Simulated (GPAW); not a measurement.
# Screening of a field by a 7-layer slab of Be(0001)

Wanted: the out-of-plane polarisability of a 7-layer slab of Be(0001).

Method: GPAW, PAW setups; slab in vacuum, relaxation, in the first sound run; inputs show where later runs differ, in GPAW 26.7.0.

## Step 1: Set-up

The cell holds 7 atoms: 7 Be. Cell: a = 2.290 Å, b = 2.290 Å, c = 24.765 Å, α = 90.0°, β = 90.0°, γ = 60.0°. Vacuum lies along c.

## Step 2: Relaxation

The atoms are relaxed first, since the surface dipole, and with it the work function, follows the positions of the outer layers. The lowest 3 atoms are held at bulk positions and keep their forces.

run.py reads:

```python
import json
import numpy as np
from ase import Atoms
from ase.constraints import FixAtoms
from ase.optimize import BFGS
from gpaw import GPAW, PW

slab = Atoms(
    ['Be', 'Be', 'Be', 'Be', 'Be', 'Be', 'Be'],
    positions=[
        [0.00000, 0.00000, 7.00000],
        [2.29000, 1.32213, 8.79421],
        [0.00000, 0.00000, 10.58843],
        [2.29000, 1.32213, 12.38265],
        [0.00000, 0.00000, 14.17686],
        [2.29000, 1.32213, 15.97107],
        [0.00000, 0.00000, 17.76529]],
    cell=[[2.29, 0.0, 0.0], [1.145, 1.9832, 0.0], [0.0, 0.0, 24.76529]],
    pbc=[True, True, False])

slab.calc = GPAW(mode=PW(400), xc='PBE', kpts={'size': (16, 16, 1), 'gamma': True},
                 occupations={'name': 'fermi-dirac', 'width': 0.1}, nbands='300%',
                 convergence={'density': 1e-05}, maxiter=200,
                 poissonsolver={'dipolelayer': 'xy'},
                 symmetry={'tolerance': 1e-3, 'extra_ids': [1, 1, 1, 0, 0, 0, 0]}, txt='slab.txt')
result = {}
slab.set_constraint(FixAtoms([0, 1, 2]))
path = []
opt = BFGS(slab, maxstep=0.2)
opt.attach(lambda: path.append((slab.get_potential_energy(), slab.positions.tolist(), slab.get_forces().tolist())))
result['relaxed'] = bool(opt.run(fmax=0.03, steps=40))
result['path'] = path
energy = slab.get_potential_energy()
fermi = slab.calc.get_fermi_level()
v = slab.calc.get_electrostatic_potential().mean((0, 1)) - fermi
n = slab.calc.get_pseudo_density().mean((0, 1))
L = slab.cell[2, 2]
z = np.arange(len(v)) * L / len(v)
low, high = slab.positions[:, 2].min(), slab.positions[:, 2].max()
below, above = np.interp([low - 4.8, high + 4.8], z, v)
slopes = [np.interp(x, z, np.gradient(v, z)) for x in (low - 4.8, high + 4.8)]
eps = np.array([[slab.calc.get_eigenvalues(k, s) for k in range(len(slab.calc.get_ibz_k_points()))]
                for s in range(slab.calc.get_number_of_spins())]) - fermi
top, bottom = eps[eps < 0].max(), eps[eps > 0].min()
dipole = slab.get_dipole_moment()[2]
print(f'energy {energy:.4f} eV, Fermi level {fermi:.4f} eV, dipole {dipole:.5f} e A')
print(f'potential 4.8 A off the faces, from the Fermi level: lower {below:.4f} eV, upper {above:.4f} eV')
print(f'slope of the potential there: lower {slopes[0]:.5f}, upper {slopes[1]:.5f} eV/A')
print(f'nearest levels on the mesh: {top:.4f} and {bottom:.4f} eV')
print('magnetic moment', round(slab.get_magnetic_moment(), 3))
result.update(energy=energy, fermi=fermi, dipole=dipole, below=below, above=above, slopes=slopes, edges=[top, bottom],
              z=z.tolist(), v=v.tolist(), n=n.tolist(), positions=slab.positions.tolist(),
              forces=slab.get_forces(apply_constraint=False).tolist(), moments=slab.get_magnetic_moments().tolist())
json.dump(result, open('result.json', 'w'))
```

On the command line:

```
OMP_NUM_THREADS=1 OPENBLAS_NUM_THREADS=1 python run.py
```

Log:

```text
Step          Energy          fmax
BFGS:    0      -24.877953        0.148584
BFGS:    1      -24.878412        0.135570
BFGS:    2      -24.880339        0.046136
BFGS:    3      -24.880433        0.051939
BFGS:    4      -24.880742        0.051016
BFGS:    5      -24.880871        0.033358
BFGS:    6      -24.880941        0.031461
BFGS:    7      -24.880975        0.032195
BFGS:    8      -24.881020        0.025758
energy -24.8519 eV, Fermi level 0.9110 eV, dipole 0.00050 e A
potential 4.8 A off the faces, from the Fermi level: lower 5.2651 eV, upper 5.2553 eV
slope of the potential there: lower -0.00037, upper 0.00034 eV/A
nearest levels on the mesh: -0.0139 and 0.0059 eV
magnetic moment 0.0
```

Elapsed: 2.3 min, on 1 thread of Intel Xeon Platinum 8375C at 2.90GHz (Ice Lake), shared host; peak memory 0.18 GiB.

The steps of the relaxation:

```
step  energy less that of the first step (eV)  largest force (eV/Å)
   1                                   0.0000                0.1486
   2                                  -0.0004                0.1356
   3                                  -0.0022                0.0461
   4                                  -0.0022                0.0519
   5                                  -0.0025                0.0510
   6                                  -0.0026                0.0334
   7                                  -0.0026                0.0315
   8                                  -0.0027                0.0322
   9                                  -0.0027                0.0258
```

The atoms that moved most (Å):

```
atom     dx     dy      dz  length
 Be7  0.000  0.000   0.035   0.035
 Be5  0.000  0.000  -0.013   0.013
 Be4  0.000  0.000  -0.006   0.006
```

The relaxed structure:

```cif
data_structure
_symmetry_space_group_name_H-M 'P 1'
_symmetry_Int_Tables_number 1
_cell_length_a 2.2900
_cell_length_b 2.2900
_cell_length_c 24.7653
_cell_angle_alpha 90.000
_cell_angle_beta 90.000
_cell_angle_gamma 60.000
_cell_volume 112.47
loop_
_atom_site_label
_atom_site_type_symbol
_atom_site_fract_x
_atom_site_fract_y
_atom_site_fract_z
_atom_site_occupancy
Be1 Be 0.00000 0.00000 0.28265 1
Be2 Be 0.66667 0.66667 0.35510 1
Be3 Be 0.00000 0.00000 0.42755 1
Be4 Be 0.66667 0.66667 0.49974 1
Be5 Be 0.00000 0.00000 0.57194 1
Be6 Be 0.66667 0.66667 0.64473 1
Be7 Be 0.00000 0.00000 0.71876 1
```

Numbers from this step:

```
dipole along the normal                    : 4.97e-4 e·Å
levels nearest the Fermi level on the mesh : -0.01391, 0.005879 eV from the Fermi level
upper work function                        : 5.255 eV
lower work function                        : 5.265 eV
```

The electrostatic potential energy of an electron (without an applied field's), less the Fermi level, planar mean by z:

z (Å), electrostatic potential energy of an electron (without an applied field's), less the Fermi level, planar mean (eV) and a bar from the least value:
```
      0.0        5.3 ##############################
      0.5        5.3 ##############################
      1.0        5.3 ##############################
      1.5        5.3 ##############################
      2.0        5.3 ##############################
      2.5        5.3 ##############################
      3.0        5.3 ##############################
      3.5        5.3 ##############################
      4.0        5.3 ##############################
      4.5        5.2 ##############################
      5.0        5.0 ##############################
      5.5        4.4 #############################
      6.0        2.3 #########################
      6.5       -4.2 ###############
      7.0      -13.4 #
      7.5       -4.7 ##############
      8.0       -1.5 ###################
      8.5       -9.3 #######
      9.0      -11.3 ####
      9.5       -2.3 ##################
     10.0       -3.7 ################
     10.5      -13.5 
     11.0       -6.9 ###########
     11.5       -1.7 ###################
     12.0       -7.7 ##########
     12.5      -13.2 #
     13.0       -3.3 #################
     13.5       -2.9 #################
     14.0      -12.4 ##
     14.5       -8.6 ########
     15.0       -1.6 ###################
     15.5       -5.6 #############
     16.0      -13.8 
     16.5       -4.2 ###############
     17.0       -1.3 ####################
     17.5       -8.8 ########
     18.0      -11.0 ####
     18.5       -0.9 ####################
     19.0        3.4 ###########################
     19.5        4.8 #############################
     20.0        5.1 ##############################
     20.5        5.2 ##############################
     21.0        5.2 ##############################
     21.5        5.3 ##############################
     22.0        5.3 ##############################
     22.5        5.3 ##############################
     23.0        5.3 ##############################
     23.5        5.3 ##############################
     24.0        5.3 ##############################
     24.5        5.3 ##############################
```

Pseudo valence density, planar mean against z:

z (Å), pseudo valence density, planar mean (e/Å³) and a bar:
```
      2.5      0.000 
      3.0      0.000 
      3.5      0.000 
      4.0      0.001 
      4.5      0.002 
      5.0      0.009 #
      5.5      0.032 ####
      6.0      0.091 ###########
      6.5      0.193 #######################
      7.0      0.221 ##########################
      7.5      0.254 ##############################
      8.0      0.247 #############################
      8.5      0.250 #############################
      9.0      0.239 ############################
      9.5      0.249 #############################
     10.0      0.253 ##############################
     10.5      0.221 ##########################
     11.0      0.255 ##############################
     11.5      0.251 ##############################
     12.0      0.254 ##############################
     12.5      0.229 ###########################
     13.0      0.254 ##############################
     13.5      0.253 ##############################
     14.0      0.231 ###########################
     14.5      0.250 #############################
     15.0      0.247 #############################
     15.5      0.253 ##############################
     16.0      0.224 ##########################
     16.5      0.247 #############################
     17.0      0.238 ############################
     17.5      0.249 #############################
     18.0      0.224 ##########################
     18.5      0.151 ##################
     19.0      0.061 #######
     19.5      0.019 ##
     20.0      0.005 #
     20.5      0.001 
     21.0      0.000 
     21.5      0.000 
     22.0      0.000
```

The relaxation lowered the energy of the cell by 0.00270 eV (energies extrapolated to zero smearing; the optimiser's log prints free energies). The largest force left on a free atom is 0.026 eV/Å.

## Step 3: Plane waves, PBE

The work function is the vacuum plateau of the electrostatic potential less the Fermi level; a dipole layer lets the two faces have plateaus of their own.

This step: GPAW, PAW setups; slab in vacuum (GPAW 26.7.0).

Edit run.py of step 2 so:

```diff
@@ -3,4 +3,2 @@
 from ase import Atoms
-from ase.constraints import FixAtoms
-from ase.optimize import BFGS
 from gpaw import GPAW, PW
@@ -13,6 +11,6 @@
         [0.00000, 0.00000, 10.58843],
-        [2.29000, 1.32213, 12.38265],
-        [0.00000, 0.00000, 14.17686],
-        [2.29000, 1.32213, 15.97107],
-        [0.00000, 0.00000, 17.76529]],
+        [2.29000, 1.32213, 12.37628],
+        [0.00000, -0.00000, 14.16434],
+        [2.29000, 1.32213, 15.96702],
+        [-0.00000, -0.00000, 17.80027]],
     cell=[[2.29, 0.0, 0.0], [1.145, 1.9832, 0.0], [0.0, 0.0, 24.76529]],
@@ -24,10 +22,4 @@
                  poissonsolver={'dipolelayer': 'xy'},
-                 symmetry={'tolerance': 1e-3, 'extra_ids': [1, 1, 1, 0, 0, 0, 0]}, txt='slab.txt')
+                 symmetry={'tolerance': 1e-3}, txt='slab.txt')
 result = {}
-slab.set_constraint(FixAtoms([0, 1, 2]))
-path = []
-opt = BFGS(slab, maxstep=0.2)
-opt.attach(lambda: path.append((slab.get_potential_energy(), slab.positions.tolist(), slab.get_forces().tolist())))
-result['relaxed'] = bool(opt.run(fmax=0.03, steps=40))
-result['path'] = path
 energy = slab.get_potential_energy()
```

Log:

```text
energy -24.8519 eV, Fermi level 0.9110 eV, dipole 0.00047 e A
potential 4.8 A off the faces, from the Fermi level: lower 5.2652 eV, upper 5.2553 eV
slope of the potential there: lower -0.00036, upper 0.00034 eV/A
nearest levels on the mesh: -0.0139 and 0.0059 eV
magnetic moment 0.0
```

It took 25 s on 1 thread; peak memory 0.18 GiB.

This step gave:

```yaml
dipole_along_the_normal: 4.66e-4 e·Å
levels_nearest_the_fermi_level_on_the_mesh: -0.01391, 0.005885 eV from the Fermi level
```

The electrostatic potential energy of an electron (without an applied field's), less the Fermi level, planar mean oscillates, so the rows of the table below give means over windows of 1.86 Å about each position, cut where the curve ends. Its maxima inside the range that stand out by 2 % of the span (Å: eV): 7.8: -1.27, 9.7: -1.48, 11.5: -1.66, 13.3: -1.68, 15.1: -1.42, 16.9: -0.976. Its minima: 7.0: -13.5, 8.8: -13.9, 10.6: -14.1, 12.4: -14.2, 14.1: -14.1, 16.0: -13.9, 17.7: -13.3.

Table of electrostatic potential energy of an electron (without an applied field's), less the Fermi level, planar mean by z; means over each step:

```
z (Å)  electrostatic potential energy of an electron (without an applied field's), less the Fermi level, planar mean (eV)
 0.93                                                                                                                5.26
 2.79                                                                                                                5.26
 4.65                                                                                                                5.06
 6.51                                                                                                               -4.35
 8.37                                                                                                               -6.61
10.23                                                                                                               -6.84
12.09                                                                                                               -6.91
13.95                                                                                                               -6.83
15.81                                                                                                               -6.56
17.67                                                                                                               -6.00
19.53                                                                                                                4.22
21.39                                                                                                                5.25
23.25                                                                                                                5.26
```

The pseudo valence density, planar mean oscillates, so the rows of the table below give means over windows of 1 Å about each position, cut where the curve ends. Its maxima inside the range that stand out by 2 % of the span (Å: e/Å³): 6.8: 0.227, 7.4: 0.257, 8.5: 0.255, 9.3: 0.255, 10.1: 0.256, 12.0: 0.257, 12.8: 0.257, 14.7: 0.254, 15.5: 0.254, 16.3: 0.251, 17.3: 0.250. Its minima: 7.0: 0.221, 7.8: 0.245, 8.9: 0.222, 9.7: 0.249, 10.5: 0.218, 12.4: 0.214, 14.2: 0.219, 15.1: 0.247, 15.9: 0.220, 16.9: 0.236.

The pseudo valence density, planar mean by z; means over each step:

```
z (Å)  pseudo valence density, planar mean (e/Å³)
    2                                      2.9e-6
    3                                      5.1e-5
    4                                      8.4e-4
    5                                      0.0119
    6                                      0.0999
    7                                       0.230
    8                                       0.250
    9                                       0.241
   10                                       0.248
   11                                       0.244
   12                                       0.244
   13                                       0.250
   14                                       0.240
   15                                       0.250
   16                                       0.239
   17                                       0.242
   18                                       0.213
   19                                      0.0706
   20                                     0.00713
   21                                      4.8e-4
   22                                      2.9e-5
   23                                      1.6e-6
```

Force by atom:

```
atom  x (eV/Å)  y (eV/Å)  z (eV/Å)   size
 Be1     0.000     0.000    -0.149  0.149
 Be2     0.000     0.000     0.104  0.104
 Be3     0.000     0.000     0.001  0.001
 Be4     0.000     0.000     0.004  0.004
 Be5     0.000     0.000     0.026  0.026
 Be6     0.000     0.000    -0.004  0.004
 Be7     0.000     0.000     0.018  0.018
```

The potential is flat to 3.6e-4 eV/Å where it is read, so the vacuum is wide enough.

## Step 4: Field on

A uniform field along the normal polarises the slab; the atoms stay fixed, so this is the electronic response alone.

Edit run.py of step 3 so:

```diff
@@ -4,2 +4,3 @@
 from gpaw import GPAW, PW
+from gpaw.external import ConstantElectricField
 
@@ -22,2 +23,3 @@
                  poissonsolver={'dipolelayer': 'xy'},
+                 external=ConstantElectricField(-0.2, [0, 0, 1]),
                  symmetry={'tolerance': 1e-3}, txt='slab.txt')
```

Log:

```text
energy -24.8588 eV, Fermi level 0.9086 eV, dipole -0.06841 e A
potential 4.8 A off the faces, from the Fermi level: lower 3.9025 eV, upper 6.6298 eV
slope of the potential there: lower -0.00056, upper -0.00036 eV/A
nearest levels on the mesh: -0.0141 and 0.0045 eV
magnetic moment 0.0
```

Run time: 74 s. Hardware: 1 thread; peak memory 0.31 GiB.

Numbers from this step:

| Property | Result |
| --- | --- |
| dipole along the normal | -0.06841 e·Å |
| levels nearest the Fermi level on the mesh | -0.01408, 0.004477 eV from the Fermi level |
| potential below the slab, the applied field's own ramp left out | 3.903 eV from the Fermi level |
| potential above the slab, the applied field's own ramp left out | 6.630 eV from the Fermi level |

The electrostatic potential energy of an electron (without an applied field's), less the Fermi level, planar mean oscillates, so the rows of the table below give means over windows of 1.81 Å about each position, cut where the curve ends. Its maxima inside the range that stand out by 2 % of the span (Å: eV): 7.9: -2.17, 9.7: -2.02, 11.5: -1.85, 13.3: -1.49, 15.1: -0.887, 16.9: -0.0672, 23.4: 6.63. Its minima: 7.0: -14.5, 8.8: -14.6, 10.6: -14.4, 12.4: -14.2, 14.1: -13.8, 16.0: -13.1, 17.7: -12.2.

The electrostatic potential energy of an electron (without an applied field's), less the Fermi level, planar mean by z; means over each step:

```
z (Å)  electrostatic potential energy of an electron (without an applied field's), less the Fermi level, planar mean (eV)
 0.91                                                                                                                4.04
 2.71                                                                                                                3.90
 4.52                                                                                                                3.77
 6.33                                                                                                               -4.42
 8.14                                                                                                               -7.48
 9.95                                                                                                               -7.41
11.76                                                                                                               -7.20
13.57                                                                                                               -6.80
15.38                                                                                                               -6.20
17.20                                                                                                               -5.30
19.00                                                                                                                3.05
20.81                                                                                                                6.59
22.62                                                                                                                6.63
24.43                                                                                                                6.51
```

Force by atom:

```
atom  x (eV/Å)  y (eV/Å)  z (eV/Å)   size
 Be1     0.000     0.000    -0.150  0.150
 Be2     0.000     0.000     0.104  0.104
 Be3     0.000     0.000     0.002  0.002
 Be4     0.000     0.000     0.005  0.005
 Be5     0.000     0.000     0.026  0.026
 Be6     0.000     0.000    -0.003  0.003
 Be7     0.000     0.000     0.017  0.017
```

The dipole is now -0.0684 e Å, against 4.7e-4 in the run without a field.

[end of part 1 of 3]

[Logs are printed without paths, hosts, clocks, repeated set-up lines and the standing remarks that a program may print on its own settings, such as how far it seeks lower states.]

[Hosts, paths, dates, database ids (printed as entryN), source tags and the programs' standing remarks are cut or masked in the printed files.]
